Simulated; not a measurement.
# Random wurtzite alloy of AlN and GaN (72 atoms): cheaper and dearer calculations compared, part 2 of 2

Aim: see how far forces, energy, pressure and gap of random wurtzite alloy of AlN and GaN (72 atoms) move when the settings change, and what each change costs. A setting counts as converged where the r.m.s. difference of forces stays under 1 % of the r.m.s. force.

Kohn-Sham DFT, PBE, PAW (set soft_2), plane waves.

The cell: 18 Ga, 36 N and 18 Al. The host structure and its lattice constant were typed by rule, without a check against the phase diagram. Sampling is at Γ alone, for a cell whose shortest periodic width is 8 Å.

So far. Step 4 (Own harder PAW set (1020 eV)): Forces differ from the reference by 1.4 meV/Å r.m.s., 0.23 % of their size; the pressure by -0.11 GPa and the gap by +0.014 eV. Step 5 (Functional revPBE): Forces differ from the reference by 12 meV/Å r.m.s., 2.1 % of their size; the pressure by +2.9 GPa and the gap by +0.029 eV.

### 6. Functional r2SCAN (500 eV)

The meta-GGA r2SCAN uses the kinetic energy density as well as the density and its gradient. Besides, the cutoff goes from 420 to 500 eV.

This step: Kohn-Sham DFT, r2SCAN, PAW (set soft_2), plane waves.

input.yaml reads:

```yaml
crystal:
  lattice:
    - [9.4515, 0.0, 0.0]
    - [-4.72575, 8.18524, 0.0]
    - [0.0, 0.0, 10.167]
  atoms:
    [... the 72 atom lines of step 2 ...]
kpoints:
  mp_grid: { grid: [1, 1, 1] }
hamiltonian:
  xc: r2scan
scf:
  occupations: { method: fixed }
output:
  forces: true
  stress: true
  populations: true
  dos:
    method: { smearing: { sigma: 0.15 } }
    de: 0.1
    projected: { site_lists: { Al: [Al], Ga: [Ga], "N": ["N"] } }
  eigenvalues: true
```

Run with:

```
> dft run input.yaml --threads 4 --pin off --max-ram 8192MiB --backend cpu --events-out ev --progress --plain --runs-dir out
```

Numbers of over 12 decimals in the logs are rounded to 6 here.

The log of the run:

```text
[...]
Crystal: 72 atoms, lattice volume = 786.548 Å³
Basis set: ecut = 500 eV, 19957 PW (Γ), exchange–correlation on 288×288×300 points (64 copies of the dense FFT grid, shifted against one another)
Bands: 306, of which v1, the nominal top of the filled ones, is band 234 counted from 1 (233 counted from 0)
Symmetry: 1 space group operations
[...]
k-points: 1
[...]
SCF iter   1: F=—  HF=-91879.902289 eV  |F-HF|=—  |Δ(HF+E_count)|=         —  Δρ=1.24e-2  dr2=9.10e-1  dr2_τ=4.96e0  ethr=1.77e-3  ⟨swp⟩=5.0  Hψ=1109  notcnv=0  defer=66
[...]
SCF iter   8: F=—  HF=-91881.739574 eV  |F-HF|=—  |Δ(HF+E_count)|=   4.15e-7  Δρ=4.80e-6  dr2=1.75e-7  dr2_τ=1.08e-8  ethr=4.09e-10  ⟨swp⟩=2.0  Hψ=474  notcnv=0  defer=67
SCF iter   9: F=-91881.739574 eV  HF=-91881.739574 eV  |F-HF|=6.70e-8  |Δ(HF+E_count)|=   7.96e-8  Δρ=2.67e-6  dr2=5.09e-8  dr2_τ=5.35e-9  ethr=2.14e-11  ⟨swp⟩=16.0  Hψ=1961  notcnv=0
SCF 1 converged in 9 iterations: F = -91881.739574 eV  dr2 = 5.09e-8
[...]
SCF converged after 9 iterations
Free energy (F): -91881.739574 eV
[...]
Internal energy: -91881.739574 eV  (E = F + TS)
E sigma→0 (E₀):  -91881.739574 eV
Fermi energy:    8.361030 eV
[...]
Σ components = -91881.739574   (vs F -91881.739574, Δ=0.00e0)
--- Forces (eV/Å), atoms counted from 1 ---
  atom   1  Ga     0.29330790    -0.01405989    -0.49430363
  atom   2  N      0.46296089     1.08168434     0.15902006
  atom   3  Al    -0.19711419     0.14511846     0.49311112
  atom   4  N      1.46923215     0.51719688    -0.52462123
[...]
atom  72  N      0.75124199    -0.35644226    -0.40972376
  max |Σ_I F_I| component: 1.76e-3 eV/Å
--- Stress (GPa, compression-positive) ---
        0.412611       0.244100       0.182237
        0.244104       0.350040      -0.263324
        0.182222      -0.263276      -0.529488
  P = ⅓ Tr σ = 0.0777 GPa (0.777 kbar)
--- Band table (eV) ---
[...]
--- Löwdin populations: 72 sites ---
  site symbol       q [e]
     0     Ga     12.1743
     1      N      6.0068
     2     Al      1.8337
[...]
71      N      5.9531
  spilling = 0.004355 (of n_electrons = 468.000000)
```

Wall time 24 s (4 threads of Arm Neoverse V2, shared host); peak memory 2.3 GiB.

Forces differ from the reference by 24 meV/Å r.m.s., 4.1 % of their size; the pressure by -5.4 GPa and the gap by +0.50 eV.

### 7. All settings compared

Each row is set against the plane-wave reference (Kohn-Sham DFT, PBE, PAW (set soft_2), plane waves; r.m.s. force component 0.586 eV/Å). Energies are set beside the reference only for runs with its functional, potentials and electron count. The program adds a Pulay correction for the finite basis to its stress, so pressure follows the cutoff otherwise than in a code without one. Times are for 4 threads of Arm Neoverse V2, shared host. The reference's time includes Bader charges, ELF and grids, which some other runs skip.

```csv
run,"Δ force, r.m.s. (meV/Å)",share of r.m.s. force (%),Δ energy (meV/atom),Δ pressure (GPa),Δ gap (eV),cycles,time,host memory (GiB)
reference,-,-,-,-,-,8,3.4 min,1.0
cutoff 300 eV,31.3,5.34,158,-0.0464,-0.0262,9,6.2 s,0.76
own harder PAW set (1020 eV),1.36,0.232,-,-0.110,0.0144,11,54 s,4.3
functional revPBE,12.2,2.08,-,2.92,0.0293,9,8.7 s,1.0
functional r2SCAN (500 eV),24.1,4.11,-,-5.43,0.504,9,24 s,2.3
```

### 8. What the reference run shows

The comparisons rest on this run, so its electronic structure is set out here.

Length of the force by element:

| element | coordination | atoms | mean length of the force (eV/Å) | spread | least | most |
| --- | --- | --- | --- | --- | --- | --- |
| Al | all | 18 | 0.717 | 0.317 | 0.191 | 1.53 |
| Ga | all | 18 | 0.635 | 0.368 | 0.0417 | 1.50 |
| N | all | 36 | 1.14 | 0.441 | 0.272 | 1.81 |

Löwdin charges by element (they lack the spilled electrons, 0.026 e an atom on average):

```csv
element,coordination,atoms,mean charge (e),spread,least,most
Al,all,18,1.11,0.0094,1.10,1.13
Ga,all,18,0.782,0.0059,0.772,0.791
N,all,36,-0.897,0.0715,-1.04,-0.762
```

Charge against the make-up of the first shell:

| Ga neighbours of N | atoms | mean charge (e) |
| --- | --- | --- |
| 0 | 3 | -1.03 |
| 1 | 8 | -0.963 |
| 2 | 15 | -0.899 |
| 3 | 6 | -0.829 |
| 4 | 4 | -0.764 |

Bader charges by element:

| element | coordination | atoms | mean Bader charge (e) | spread | least | most |
| --- | --- | --- | --- | --- | --- | --- |
| Al | all | 18 | 2.43 | 0.0048 | 2.42 | 2.44 |
| Ga | all | 18 | 1.60 | 0.0093 | 1.58 | 1.62 |
| N | all | 36 | -2.02 | 0.223 | -2.44 | -1.60 |

States in the cell by windows of 1 eV, zero at the Fermi level; the larger projections on atomic orbitals stand beside the total:

| from (eV) | to (eV) | total | N p | Al p | Ga p | N s | Ga d |
| --- | --- | --- | --- | --- | --- | --- | --- |
| -14 | -13 | 87.2 | 1.5 | 2.0 | 0.4 | 5.4 | 77.2 |
| -13 | -12 | 77.5 | 1.1 | 1.8 | 1.8 | 5.6 | 65.7 |
| -12 | -11 | 27.0 | 0.3 | 1.3 | 2.5 | 9.0 | 13.4 |
| -11 | -7 | 0.0 | 0.0 | 0.0 | 0.0 | 0.0 | 0.0 |
| -7 | -6 | 4.0 | 2.2 | 0.3 | 0.3 | 0.0 | 0.0 |
| -6 | -5 | 34.2 | 19.7 | 1.8 | 2.1 | 1.7 | 0.4 |
| -5 | -4 | 38.4 | 23.9 | 3.9 | 4.3 | 1.4 | 0.4 |
| -4 | -3 | 17.5 | 11.6 | 1.0 | 0.7 | 1.7 | 0.3 |
| -3 | -2 | 29.3 | 22.7 | 2.6 | 3.0 | 0.1 | 0.3 |
| -2 | -1 | 61.9 | 51.1 | 3.9 | 4.5 | 0.3 | 0.8 |
| -1 | 0 | 28.9 | 26.0 | 0.7 | 1.2 | 0.0 | 0.5 |
| 0 | 1 | 2.0 | 1.8 | 0.0 | 0.0 | 0.0 | 0.0 |
| 1 | 2 | 0.0 | 0.0 | 0.0 | 0.0 | 0.0 | 0.0 |
| 2 | 3 | 1.9 | 0.0 | 0.0 | 0.0 | 0.9 | 0.0 |
| 3 | 4 | 0.1 | 0.0 | 0.0 | 0.0 | 0.1 | 0.0 |
| 4 | 5 | 7.8 | 0.8 | 2.2 | 1.4 | 1.2 | 0.0 |

With fixed occupations the program's Fermi level is the highest filled level; weight inside the gap is the broadening of levels at its edges.

Between -16 and -14 eV lie 60 more states.

The levels nearest the highest filled one (over half full), pooled over k-points and spins:

```
level less the highest filled one (eV)  occupation
                                -0.567           2
                                -0.450           2
                                -0.391           2
                               -0.0729           2
                               -0.0118           2
                                     0           2
                                  2.90           0
                                  4.88           0
                                  4.93           0
                                  4.96           0
                                  4.97           0
                                  5.02           0
```

ELF in the ac plane at fractional y = 0.000, with atoms of Ga and N and Al within 0.2 Å of it. It is the smooth field of the valence electrons, not physical close to the nuclei.

Ten even steps from '0' (0.02) to '9' (0.87), each cell a mean:
```
002234310001332210002233210
222100146763100122222100122
875201489996200368875200367
687412687588412687688412687
178412684278412695278412685
787322488786322488787322488
664222246663222246663222256
111111111111121111111111111
001343210001343210001243210
113566421113566421112566421
112677421112677421012577421
102465310002465310002466310
002232210012232210012233210
222100122222100122222100122
775201468875201368875200367
688413787588512687588412687
289624894279724895178412784
799614898799613898787322588
765312466665311456653221256
111122111111122111111121111
001344310012454210001344210
112566631025776421113676521
012578750016887421013687521
102467730004775310102476310
```
Columns run along a (9.5 Å), rows up along c (10.2 Å). Atoms in or near the plane, at fractional coordinates: Ga at (0.00, 0.00), N at (0.00, 0.31), Ga at (0.00, 0.50), N at (0.00, 0.81), Al at (0.34, 0.00), N at (0.33, 0.31), Ga at (0.33, 0.50), N at (0.33, 0.81), Ga at (0.67, 0.00), N at (0.67, 0.31), Ga at (0.67, 0.50), N at (0.67, 0.81).

Electrostatic potential energy in the ac plane at fractional y = 0.000, with atoms of Ga and N and Al within 0.2 Å of it. With pseudopotentials it is smooth inside the atoms' cores, unlike the true potential.

Ten even steps from '0' (-40 eV) to '9' (12 eV), each cell a mean:
```
556999867866899855556999855
668999986678999986668999976
789999997789999997789999998
148999971048999972148999972
028988950028988950028988960
368877884368877884368877884
999877899999877899999878999
999999999999999999999999999
999999999999999999999999999
789999987789999987789999998
557999865557999865557999865
556899755556899755556899755
556999855556999855556999855
668999986678999976678999976
789999997789999998789999997
159999971049999972038999971
028888950028988960017988950
368877884369878985368878874
999878999999888999999888999
999999999999999999999999999
999999999999999999999999999
789999987789999987789999987
557999876667999865557999865
556899867876899855556899755
```
Columns run along a (9.5 Å; values clipped at the 3rd and 97th percentile), rows up along c (10.2 Å). Atoms in or near the plane, at fractional coordinates: Ga at (0.00, 0.00), N at (0.00, 0.31), Ga at (0.00, 0.50), N at (0.00, 0.81), Al at (0.34, 0.00), N at (0.33, 0.31), Ga at (0.33, 0.50), N at (0.33, 0.81), Ga at (0.67, 0.00), N at (0.67, 0.31), Ga at (0.67, 0.50), N at (0.67, 0.81).

Mean Löwdin charges: Al +1.11, Ga +0.78, N -0.90 e (they miss 0.39 % of the electrons, so they add up to more than the cell's charge). The charge on N changes by +0.066 e for each Ga neighbour that takes the place of another kind, on average. Mean Bader charges: Al +2.43, Ga +1.60, N -2.02 e. The largest share in the top eV of filled states is N p (91 % of the projected weight), and in the lowest eV of empty states N s (48 % of the projected weight).

### 9. Structure statistics

Bonds and neighbours are counted at the geometry of the runs.

Density 4.74 g/cm³, 10.92 Å³ an atom.

g(r), total and by pair (bins of 0.2 Å):

```
r (Å)  total   N-N  N-Al  N-Ga  Al-Al  Al-Ga  Ga-Ga
 1.80   0.96  0.00  1.93  1.93   0.00   0.00   0.00
 2.00   3.75  0.00  7.50  7.50   0.00   0.00   0.00
 2.20   0.00  0.00  0.00  0.00   0.00   0.00   0.00
 2.40   0.00  0.00  0.00  0.00   0.00   0.00   0.00
 2.60   0.00  0.00  0.00  0.00   0.00   0.00   0.00
 2.80   0.00  0.00  0.00  0.00   0.00   0.00   0.00
 3.00   0.67  1.12  0.00  0.10   1.64   1.33   1.43
 3.20   5.07  9.48  0.87  0.77   9.57   8.69   9.72
 3.40   0.00  0.00  0.00  0.00   0.00   0.00   0.00
 3.60   1.81  0.00  3.69  3.55   0.00   0.00   0.00
 3.80   1.06  0.00  2.05  2.19   0.00   0.00   0.00
 4.00   0.00  0.00  0.00  0.00   0.00   0.00   0.00
 4.20   0.00  0.00  0.00  0.00   0.00   0.00   0.00
 4.40   2.55  2.63  2.41  2.54   2.46   2.80   2.45
 4.60   0.09  0.02  0.21  0.09   0.00   0.05   0.00
 4.80   1.62  0.00  3.24  3.26   0.00   0.00   0.00
 5.00   0.31  0.51  0.10  0.08   0.68   0.49   0.53
 5.20   0.07  0.17  0.00  0.00   0.07   0.11   0.22
 5.40   2.54  5.07  0.00  0.00   4.04   6.15   3.97
 5.60   0.11  0.21  0.00  0.03   0.13   0.22   0.19
 5.80   1.17  0.00  2.35  2.31   0.00   0.00   0.00
 6.00   1.83  2.92  0.73  0.73   3.03   2.81   3.02
 6.20   0.59  0.59  0.49  0.64   0.69   0.54   0.83
 6.40   0.73  0.72  0.83  0.69   0.77   0.62   0.63
 6.60   1.81  0.00  3.60  3.62   0.00   0.00   0.00
 6.80   0.28  0.00  0.57  0.55   0.00   0.00   0.00
 7.00   1.65  2.11  1.21  1.21   1.92   2.25   1.87
 7.20   0.14  0.00  0.24  0.27   0.04   0.02   0.08
```

Bonds by pair of elements; cutoffs follow the first minimum of g(r), held within bounds set by covalent radii, and pairs that aren't listed don't count as bonded:

| pair A-B | cutoff (Å) | bonds | mean length (Å) | spread (Å) | shortest (Å) | B about A | A about B |
| --- | --- | --- | --- | --- | --- | --- | --- |
| N-Al | 2.38 | 72 | 1.92 | 0.027 | 1.85 | 2 | 4 |
| N-Ga | 2.38 | 72 | 1.92 | 0.025 | 1.85 | 2 | 4 |

How many atoms have how many bonded neighbours:

```csv
element,mean,4
Al,4,18
Ga,4,18
N,4,36
```

Bond angles, per cent of each kind in bins of 5°:

| angle (°) | N-Al-N | N-Ga-N | Al-N-Ga | Al-N-Al | Ga-N-Ga |
| --- | --- | --- | --- | --- | --- |
| 100–105 | 0.0 | 1.8 | 0.0 | 0.0 | 0.0 |
| 105–110 | 65.7 | 57.4 | 67.6 | 64.9 | 70.2 |
| 110–115 | 34.3 | 40.7 | 32.4 | 35.1 | 29.8 |

Bond angles (no mean is given where the spread exceeds 20°):

```
  angle  count  mean (°)  spread (°)
 N-Al-N    108       110         1.4
 N-Ga-N    108       110         1.5
Al-N-Ga    102       109         1.5
Al-N-Al     57       110         1.3
Ga-N-Ga     57       109         1.5
```

Rings of the network by King's shortest-path rule, up to 12 atoms, one path for each pair of neighbours; H, halogens, alkali and alkaline-earth atoms are left out, and the last column divides by all other atoms, bonded or not:

```
ring size (atoms)  rings  per network atom
                6    142              1.97
```

For some of the pairs, g(r) has its first main peak near 3.14 Å (N-N), 1.92 Å (N-Al), 1.92 Å (N-Ga), 3.14 Å (Al-Al), 3.13 Å (Al-Ga) and 3.14 Å (Ga-Ga). Counting bonds as in the table, all Al atoms have 4, all Ga atoms have 4 and all N atoms have 4 bonded neighbours. The N-Al-N angle averages 110° with a spread of 1.4°. All rings counted have 6 atoms.

A closer look about N24, which bears the longest force: 18 atoms, nearest first, numbered in the order of the input, with positions taken from that point.

| atom | x | y | z | distance (Å) | bonds | Löwdin charge (e) | Fx | Fy | Fz (eV/Å) |
| --- | --- | --- | --- | --- | --- | --- | --- | --- | --- |
| N24 | 0.00 | 0.00 | 0.00 | 0.00 | 4 | -0.89 | -0.26 | -1.74 | -0.45 |
| Ga23 | 0.03 | 1.80 | -0.59 | 1.89 | 4 | 0.79 | -0.68 | 0.26 | 0.32 |
| Al15 | 1.55 | -0.97 | -0.58 | 1.92 | 4 | 1.12 | 0.45 | 0.80 | -0.02 |
| Ga17 | -0.03 | -0.04 | 1.93 | 1.93 | 4 | 0.77 | 0.07 | 0.47 | 0.11 |
| Al63 | -1.59 | -0.94 | -0.59 | 1.94 | 4 | 1.12 | 0.35 | -0.01 | 0.48 |
| N22 | 0.01 | 1.79 | -2.49 | 3.07 | 4 | -0.77 | -0.17 | -0.02 | -0.56 |
| N62 | -1.57 | -0.92 | -2.50 | 3.10 | 4 | -0.91 | -1.31 | -0.64 | 0.89 |
| Ga21 | -0.04 | -0.05 | -3.10 | 3.10 | 4 | 0.78 | 1.14 | 0.65 | -0.72 |
| N14 | 1.57 | -0.95 | -2.50 | 3.10 | 4 | -0.90 | 0.72 | 0.80 | 0.59 |
| N18 | 0.00 | 1.78 | 2.55 | 3.11 | 4 | -0.88 | 0.88 | 0.65 | 1.05 |
| N32 | 1.56 | 2.70 | 0.05 | 3.12 | 4 | -0.90 | 0.66 | 1.24 | 0.54 |
| N10 | 1.53 | -0.97 | 2.57 | 3.15 | 4 | -0.91 | 0.43 | -0.38 | 0.46 |
| N8 | -1.57 | 2.74 | 0.02 | 3.15 | 4 | -0.83 | -0.20 | 0.47 | -0.26 |
| N16 | 1.56 | -2.75 | 0.02 | 3.16 | 4 | -0.97 | 1.39 | 0.53 | 0.77 |
| N72 | -3.17 | -0.04 | 0.03 | 3.17 | 4 | -0.91 | 0.74 | -0.39 | -0.44 |
| N48 | 3.17 | -0.01 | 0.02 | 3.17 | 4 | -0.89 | -0.36 | -1.29 | -0.60 |
| N58 | -1.58 | -0.94 | 2.59 | 3.18 | 4 | -0.90 | -0.17 | -1.14 | 0.11 |
| N64 | -1.58 | -2.77 | 0.04 | 3.19 | 4 | -0.97 | -0.49 | 0.73 | -0.02 |

The column of bonds counts only the pairs N-Al within 2.38 Å, N-Ga within 2.38 Å; other neighbours, such as metal atoms beside each other in a compound, aren't counted, and periodic images can show an atom twice.

### 10. Results

| Property | Result |
| --- | --- |
| free energy per atom | -1272.9503 eV/atom |
| density | 4.739 g/cm³ |
| pressure | 5.511 GPa |
| r.m.s. force component | 0.5859 eV/Å |
| gap (highest filled to lowest empty level) | 2.896 eV |
| wall time of the 5 DFT runs | 5 min |

**Reading.** No finished run tests a higher cutoff or a denser k-mesh on its own, so convergence there is open. Of the numerical variants, cutoff 300 eV (5.3 %) lies over 1 %. Among the changes of functional, dispersion, potentials or spin set against this reference, functional r2SCAN (500 eV) moves the forces most, by 24 meV/Å r.m.s. (4.1 %).

Between filled and empty levels lie 2.90 eV at Γ alone; the mesh holds the band edges only if they fold onto it, so the gap at this level can be narrower or closed, while semilocal functionals tend to narrow gaps against experiment. Counting bonds as in the table, all Al atoms have 4, all Ga atoms have 4 and all N atoms have 4 bonded neighbours.

What to keep in mind: The geometry was built by rule, was displaced at random and isn't relaxed at this level: its force components are 0.59 eV/Å r.m.s. The pressure of 5.5 GPa belongs to a cell and atoms that aren't relaxed at this level.

[Logs are printed without paths, hosts, clocks, repeated set-up lines and the standing remarks that a program may print on its own settings, such as how far it seeks lower states.]

[Hosts, paths, dates, database ids (printed as entryN), source tags and the programs' standing remarks are cut or masked in the printed files.]
